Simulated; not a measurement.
# Simulated STM of Ni monolayer on Fe(100), started antiferromagnetic, part 4 of 5

Wanted: filled- and empty-state images of Ni monolayer on Fe(100), started antiferromagnetic.

Plane-wave DFT, PBE, built-in PAW (the session's first sound run).

So far, work function, upper face (eV): step 2 (relaxation, PBE) 4.44; step 3 (images and spectra, PBE) 4.42; step 4 (another functional: hamiltonian.xc = "lda") 4.82.

### 5. Another functional: hamiltonian.xc = "rpbe"

This step: plane-wave DFT, RPBE, built-in PAW; Tersoff-Hamann images, but for the change named below.

The geometry is kept and the functional is RPBE; other changes against the main runs: but for the change named below files.

input.yaml

```yaml
crystal:
  lattice:
    - [4.058792924, 0.0, 0.0]
    - [0.0, 4.058792924, 0.0]
    - [0.0, 0.0, 24.1228181818]
  atoms:
    - { symbol: Fe, position: [0.0, 0.5, 0.3523634733], spin: 2.5 }
    - { symbol: Fe, position: [0.5, 0.0, 0.3523634733], spin: 2.5 }
    - { symbol: Fe, position: [0.0, 0.0, 0.4118507185], spin: 2.5 }
    - { symbol: Fe, position: [0.5, 0.5, 0.4118507185], spin: 2.5 }
    - { symbol: Fe, position: [0.0, 0.5, 0.4716009596], spin: 2.5 }
    - { symbol: Fe, position: [0.5, 0.0, 0.4716009596], spin: 2.5 }
    - { symbol: Fe, position: [0.0, 0.0, 0.5295573332], spin: 2.5 }
    - { symbol: Fe, position: [0.5, 0.5, 0.5295573341], spin: 2.5 }
    - { symbol: Fe, position: [0.0, 0.5, 0.589842815], spin: 2.5 }
    - { symbol: Fe, position: [0.5, 0.0, 0.589842815], spin: 2.5 }
    - { symbol: Ni, position: [0.0, 0.0, 0.6431824041], spin: 3.0 }
    - { symbol: Ni, position: [0.5, 0.5, 0.643182389], spin: -3.0 }
magnetization:
  spin_polarized: true
kpoints:
  mp_grid: { grid: [16, 16, 1] }
hamiltonian:
  xc: rpbe
scf:
  occupations: { method: fermi_dirac, width: 0.05 }
  convergence: { dr2_threshold: 1.0e-09 }
  n_extra_bands: 25
efield:
  axis: 3
  dipole_correction: true
  ramp_position: 0.97
  ramp_width: 0.06
output:
  band_densities: [{ e_range: [-0.4, 0] }, { e_range: [0, 0.4] }]
  write_potential: true
  write_density: true
  volumetric_format: npy
```

On the command line:

```
$ dft run input.yaml --threads 4 --pin off --max-ram 12288MiB --backend cpu --events-out ev --progress --plain --runs-dir out
```

Numbers of over 12 decimals in the logs are rounded to 6 here.

Log:

```text
[...]
Crystal: 12 atoms, lattice volume = 397.394 Å³
Basis set: ecut = 420 eV, 7809 PW (Γ)
Bands: 123, of which v1, the nominal top of the filled ones, is band 98 counted from 1 (97 counted from 0)
Symmetry: 8 space group operations
k-points: 45 of 256
[...]
Starting moments: Σ|m| = 31 μB on 12 of 12 sites
[...]
SCF iter   1: F=—  HF=-56535.632221 eV  |F-HF|=—  |Δ(HF+E_count)|=         —  Δρ=8.62e-2 (↑7.47e-2 ↓8.62e-2)  dr2=3.15e1  dr2_m=2.22e1  M=28.363 μB ∫|m|=28.681 μB  β_m=1.00  ethr=3.10e-3  p=-0.000 e·Å  D=-2.49e-7 V/Å  ΔV_dip=0.00 eV  dr2_dipole=7.08e-2  V_vac-E_F(+/−)=7.18/7.18 eV  ⟨swp⟩=8.4  Hψ=51885  notcnv=0  defer=49
[...]
SCF iter  19: F=-56538.194831 eV  HF=-56538.194831 eV  |F-HF|=1.02e-9  |Δ(HF+E_count)|=  6.04e-10  Δρ=1.26e-7 (↑4.84e-8 ↓1.26e-7)  dr2=2.11e-10  dr2_m=1.46e-11  M=28.265 μB ∫|m|=29.786 μB  ethr=1.00e-12  p=-0.048 e·Å  D=-2.17e-2 V/Å  ΔV_dip=0.52 eV  dr2_dipole=3.55e-11  V_vac-E_F(+/−)=4.23/3.71 eV  ⟨swp⟩=10.3  Hψ=41172  notcnv=0
SCF 1 converged in 19 iterations: F = -56538.194831 eV  dr2 = 2.11e-10
[...]
SCF converged after 19 iterations
Magnetization: 28.2654 μB (112.1327 up, 83.8673 down)
Absolute magnetization: 29.7875 μB (∫|ρ↑−ρ↓|, with the PAW one-centre terms)
[...]
Per-site moments (μB) at R_I (Å): [(3.012592, 1.025266), (3.012592, 1.025266), (2.509013, 1.025266), (2.509013, 1.025266), (2.517312, 1.016547), (2.517312, 1.016547), (2.493564, 1.016547), (2.493563, 1.016547), (2.744642, 0.991207), (2.744642, 0.991207), (0.905834, 0.991207), (0.905833, 0.991207)]
Free energy (F): -56538.194831 eV
[...]
Internal energy: -56538.103115 eV  (E = F + TS)
E sigma→0 (E₀):  -56538.148973 eV
Entropy (-TS):   -0.091716 eV (-7.643 meV/atom)
Fermi energy:    3.890266 eV
Dipole field:    D = -0.021726 V/Å  (p = -0.047713 e·Å, saw-weighted, corrected)
Work function:   Φ+ = 4.2329 eV   Φ− = 3.7088 eV
[...]
--- Band table (eV; the first three rows and the last of 90) ---
  k-point 0 ↑: bands = [... 94 lower, 2.6457, 2.6478, 2.6478, 2.7361, 2.7490, 2.8091, 2.8246, 2.8434, ... 21 higher]
  k-point 1 ↑: bands = [... 94 lower, 2.5504, 2.6097, 2.6539, 2.7401, 2.8033, 2.8141, 2.8240, 2.8281, ... 21 higher]
  k-point 2 ↑: bands = [... 94 lower, 2.4863, 2.5442, 2.6713, 2.7151, 2.7640, 2.7878, 2.8035, 2.8312, ... 21 higher]
  k-point 44 ↓: bands = [... 94 lower, 4.7684, 4.7684, 5.0397, 5.0397, 5.3445, 5.3445, 5.3608, 5.3608, ... 21 higher]
--- Band densities, each state counted as filled ---
  window                                       electrons  max residual (eV)  cut levels
  e_range: [-0.4, 0]                 2.269531 + 2.953125             5.6e-6           0
  e_range: [0, 0.4]                  0.804688 + 4.281250             4.0e-6           0
```

Elapsed: 5.1 min, on 4 threads of Intel Xeon Platinum 8488C (Sapphire Rapids), shared host; peak memory 4.5 GiB.

Numbers from this step:

| Property | Result |
| --- | --- |
| energy at zero smearing | -56538.1490 eV |
| total moment | 28.27 μB |
| work function, upper face | 4.233 eV |
| work function, lower face | 3.709 eV |
| dipole along the normal | -0.04771 e·Å |
| decay constant at -0.4 V | 1.040 Å⁻¹ |
| decay constant at +0.4 V | 1.112 Å⁻¹ |
| step between the vacuum levels | 0.5241 eV |

Tip height over the top atom over a1 and a2. Constant current at the density 7.207e-04 e/Å^3, sample bias -0.4 V.

Ten even steps from '_' (2.41 Å) to '@' (2.58 Å), each cell a mean:
```
@@@@@@%%%%##**++==--::....__________....::--==++**##%%%%@@@@
@@@@%%%%####**++==--::::....______....::::--==++**####%%%%@@
%%%%%%####**++++==----::::..........::::----==++++**####%%%%
######****++++====--------::::::::::--------====++++****####
**++++++++++======================================++++++++++
======================++++++++++++++++++====================
------------======++++********##********++++======----------
..::::::::----==++++****####%%%%%%####****++++==----::::::::
____....::::--==++**####%%%%@@@@@@%%%%####**++==--::::....__
______....::--==++**##%%%%@@@@@@@@@@%%%%##**++==--::....____
________..::--==++**##%%@@@@@@@@@@@@@@%%##**++==--::..______
______....::--==++**##%%%%@@@@@@@@@@%%%%##**++==--::....____
____....::::--==++**####%%%%@@@@@@%%%%####**++==--::::....__
......::::----==++++**####%%%%%%%%%%####**++++==----::::....
::::::--------====++++****##########****++++====--------::::
====================++++++++++**++++++++++==================
++++++++++==========================================++++++++
##********++++======----------------------======++++********
%%%%####****++++==----::::::::..::::::::----==++++****####%%
@@@@%%%%####**++==--::::....______....::::--==++**####%%%%@@
@@@@@@%%%%##**++==--::....__________....::--==++**##%%%%@@@@
@@@@@@@@%%##**++==--::..______________..::--==++**##%%@@@@@@
```
Columns: a1 from 0 to 0.967; rows upwards: a2 from 0 to 0.967.

Tip height over the top atom over a1 and a2. Constant current at the density 6.301e-04 e/Å^3, sample bias -0.4 V, tip polarisation 0.4 along the up spin.

Ten even steps from '_' (2.41 Å) to '@' (2.58 Å), each cell a mean:
```
@@@@@@%%%%##**++==--::....__________....::--==++**##%%%%@@@@
@@@@@@%%####**++==--::::....______....::::--==++**####%%@@@@
%%%%%%####****++==----::::..........::::----==++****####%%%%
######****++++++====--------::::::--------====++++++****####
****++++++++++==================================++++++++++**
====================++++++++++++++++++++++==================
------------======++++******######******++++======----------
::::::::::----==++++**######%%%%%%######**++++==----::::::::
__......::::--==++**####%%%%@@@@@@%%%%####**++==--::::......
______....::--==++**##%%%%@@@@@@@@@@%%%%##**++==--::....____
________..::--==++**##%%@@@@@@@@@@@@@@%%##**++==--::..______
______....::--==++**##%%%%@@@@@@@@@@%%%%##**++==--::....____
____....::::--==++**####%%@@@@@@@@@@%%####**++==--::::....__
......::::----==++****####%%%%%%%%%%####****++==----::::....
::::--------======++++****##########****++++======--------::
==================++++++++++******++++++++++================
++++++++++++======================================++++++++++
####******++++======----------------------======++++******##
%%%%######**++++==----::::::::::::::::::----==++++**######%%
@@@@%%%%####**++==--::::......__......::::--==++**####%%%%@@
@@@@@@%%%%##**++==--::....__________....::--==++**##%%%%@@@@
@@@@@@@@%%##**++==--::..______________..::--==++**##%%@@@@@@
```
Columns: a1 from 0 to 0.967; rows upwards: a2 from 0 to 0.967.

Tip height over the top atom over a1 and a2. Constant current at the density 8.755e-04 e/Å^3, sample bias +0.4 V.

Ten even steps from '0' (2.35 Å) to '9' (2.62 Å), each cell a mean:
```
999987654321100000112345678999
999887654332110001123345678899
888776654332211111223345667788
777666554433333333333445566677
666555544444444444444444555566
444444444555555555555544444444
333334445556677777665554443333
222233445667788888776654433222
011123345677889998877654332111
000112345678899999887654321100
000112345678999999987654321100
000112345678999999987654321100
001123345678899999887654332110
111223345667788888776654332211
333333445566677777666554433333
444444444555566666555544444444
555555544444444444444444555555
777665554443333333334445556677
888776654433222222233445667788
998877654332111011123345677889
999887654321100000112345678899
999987654321100000112345678999
```
Columns: a1 from 0 to 0.967; rows upwards: a2 from 0 to 0.967.

Tip height over the top atom over a1 and a2. Constant current at the density 6.610e-04 e/Å^3, sample bias +0.4 V, tip polarisation 0.4 along the up spin.

Ten even steps from '_' (2.36 Å) to '@' (2.62 Å), each cell a mean:
```
@@@@@@@@%%##**++==--::....__________....::--==++**##%%@@@@@@
@@@@@@%%%%##**++==----::....______....::----==++**##%%%%@@@@
%%%%%%####****++====--::::::......::::::--====++****####%%%%
######******++++====----------------------====++++******####
******++++++++==================================++++++++****
==================++++++++++++++++++++++++++================
----------======++++******##########******++++======--------
::::::::----====++****####%%%%%%%%%%####****++====----::::::
__......::----==++**####%%%%@@@@@@%%%%####**++==----::......
______....::--==++**##%%%%@@@@@@@@@@%%%%##**++==--::....____
______....::--==++**##%%@@@@@@@@@@@@@@%%##**++==--::....____
______....::--==++**##%%@@@@@@@@@@@@@@%%##**++==--::....____
____....::----==++**##%%%%@@@@@@@@@@%%%%##**++==----::....__
....::::::--====++****####%%%%%%%%%%####****++====--::::::..
------------====++++******##########******++++====----------
==================++++++++**********++++++++================
++++++++++++++==================================++++++++++++
######******++++======------------------======++++******####
%%%%%%####****++====----::::::::::::::----====++****####%%%%
@@@@%%%%####**++==----::......__......::----==++**####%%%%@@
@@@@@@%%%%##**++==--::....__________....::--==++**##%%%%@@@@
@@@@@@@@%%##**++==--::....__________....::--==++**##%%@@@@@@
```
Columns: a1 from 0 to 0.967; rows upwards: a2 from 0 to 0.967.

The work function comes to 4.23 eV, -0.19 eV from the first level.

### 6. A changed input

This step: plane-wave DFT, PBE, built-in PAW; Tersoff-Hamann images.

A run with a changed input: it repeats the earlier run that gave the images with kpoints.mp_grid.grid from [16, 16, 1] to [4, 4, 1]; its output block differs too.

input.yaml: that of step 5 with these lines changed.

```diff
@@ -21,5 +21,5 @@
 kpoints:
-  mp_grid: { grid: [16, 16, 1] }
+  mp_grid: { grid: [4, 4, 1] }
 hamiltonian:
-  xc: rpbe
+  xc: pbe
 scf:
```

Log:

```text
[...]
Crystal: 12 atoms, lattice volume = 397.394 Å³
Basis set: ecut = 420 eV, 7809 PW (Γ)
Bands: 123, of which v1, the nominal top of the filled ones, is band 98 counted from 1 (97 counted from 0)
Symmetry: 8 space group operations
k-points: 6 of 16
[...]
Starting moments: Σ|m| = 31 μB on 12 of 12 sites
[...]
SCF iter   1: F=—  HF=-56477.739990 eV  |F-HF|=—  |Δ(HF+E_count)|=         —  Δρ=8.75e-2 (↑7.48e-2 ↓8.75e-2)  dr2=3.21e1  dr2_m=2.23e1  M=27.842 μB ∫|m|=28.129 μB  β_m=1.00  ethr=3.10e-3  p=-0.000 e·Å  D=-2.49e-7 V/Å  ΔV_dip=0.00 eV  dr2_dipole=9.93e-2  V_vac-E_F(+/−)=7.29/7.29 eV  ⟨swp⟩=8.5  Hψ=7047  notcnv=0  defer=3
[...]
SCF iter  19: F=-56479.470322 eV  HF=-56479.470322 eV  |F-HF|=5.09e-11  |Δ(HF+E_count)|=  4.95e-10  Δρ=1.48e-7 (↑6.66e-8 ↓1.48e-7)  dr2=1.15e-10  dr2_m=2.26e-11  M=27.559 μB ∫|m|=28.957 μB  ethr=1.00e-12  p=-0.052 e·Å  D=-2.36e-2 V/Å  ΔV_dip=0.57 eV  dr2_dipole=2.82e-11  V_vac-E_F(+/−)=4.40/3.83 eV  ⟨swp⟩=9.5  Hψ=5363  notcnv=0
SCF 1 converged in 19 iterations: F = -56479.470322 eV  dr2 = 1.15e-10
[...]
SCF converged after 19 iterations
Magnetization: 27.5595 μB (111.7797 up, 84.2203 down)
Absolute magnetization: 28.9580 μB (∫|ρ↑−ρ↓|, with the PAW one-centre terms)
[...]
Per-site moments (μB) at R_I (Å): [(2.964729, 1.025266), (2.964729, 1.025266), (2.385694, 1.025266), (2.385694, 1.025266), (2.471089, 1.016547), (2.471089, 1.016547), (2.423674, 1.016547), (2.423674, 1.016547), (2.679745, 0.991207), (2.679745, 0.991207), (0.896379, 0.991207), (0.896379, 0.991207)]
Free energy (F): -56479.470322 eV
[...]
Internal energy: -56479.357170 eV  (E = F + TS)
E sigma→0 (E₀):  -56479.413746 eV
Entropy (-TS):   -0.113151 eV (-9.429 meV/atom)
Fermi energy:    3.750734 eV
Dipole field:    D = -0.023648 V/Å  (p = -0.051935 e·Å, saw-weighted, corrected)
Work function:   Φ+ = 4.3970 eV   Φ− = 3.8266 eV
[...]
--- Band table (eV; the first three rows and the last of 12) ---
  k-point 0 ↑: bands = [... 94 lower, 2.5450, 2.5793, 2.5793, 2.6601, 2.6658, 2.6945, 2.7260, 2.7656, ... 21 higher]
  k-point 1 ↑: bands = [... 94 lower, 2.4388, 2.4555, 2.5198, 2.5672, 2.6412, 2.6444, 2.6572, 2.6617, ... 21 higher]
  k-point 2 ↑: bands = [... 94 lower, 2.4645, 2.4645, 2.5328, 2.5328, 2.5492, 2.5492, 2.6061, 2.6061, ... 21 higher]
  k-point 5 ↓: bands = [... 94 lower, 4.5784, 4.5784, 4.8619, 4.8619, 5.1208, 5.1208, 5.1350, 5.1350, ... 21 higher]
--- Band densities, each state counted as filled ---
  window                                       electrons  max residual (eV)  cut levels
  e_range: [-0.4, 0]                 2.312500 + 2.875000             5.3e-6           0
  e_range: [0, 0.4]                  1.375000 + 4.312500             5.1e-6           0
```

Wall time 38 s (4 threads); peak memory 1.6 GiB.

```tsv
quantity	this run	earlier run	difference
work function, upper face (eV)	4.397	4.424	-0.027
work function, lower face (eV)	3.827	3.880	-0.053
dipole along the normal (e·Å)	-0.05194	-0.04956	-0.0024
total moment (μB)	27.56	28.00	-0.44
decay constant at -0.4 V (Å⁻¹)	1.079	1.077	0.0018
corrugation at -0.4 V, setpoint from 2.5 Å (Å)	0.1688	0.1684	4.5e-4
corrugation at -0.4 V, setpoint from 2.5 Å, polarised tip (Å)	0.1670	0.1693	-0.0023
decay constant at +0.4 V (Å⁻¹)	1.162	1.152	0.010
corrugation at +0.4 V, setpoint from 2.5 Å (Å)	0.2675	0.2661	0.0015
```

What moves beyond 0.01 in its unit (for the dipole 0.5 % and 5e-5 e·Å, for corrugations under 0.1 Å a tenth of their size): total moment (-0.445 μB), dipole along the normal (-0.00237 e·Å), work function, lower face (-0.0532 eV), work function, upper face (-0.0272 eV) and decay constant at +0.4 V (+0.0103 Å⁻¹).

The change shows in the results, which are not taken further.

[end of part 4 of 5]

[Logs are printed without paths, hosts, clocks, repeated set-up lines and the standing remarks that a program may print on its own settings, such as how far it seeks lower states.]

[Hosts, paths, dates, database ids (printed as entryN), source tags and the programs' standing remarks are cut or masked in the printed files.]
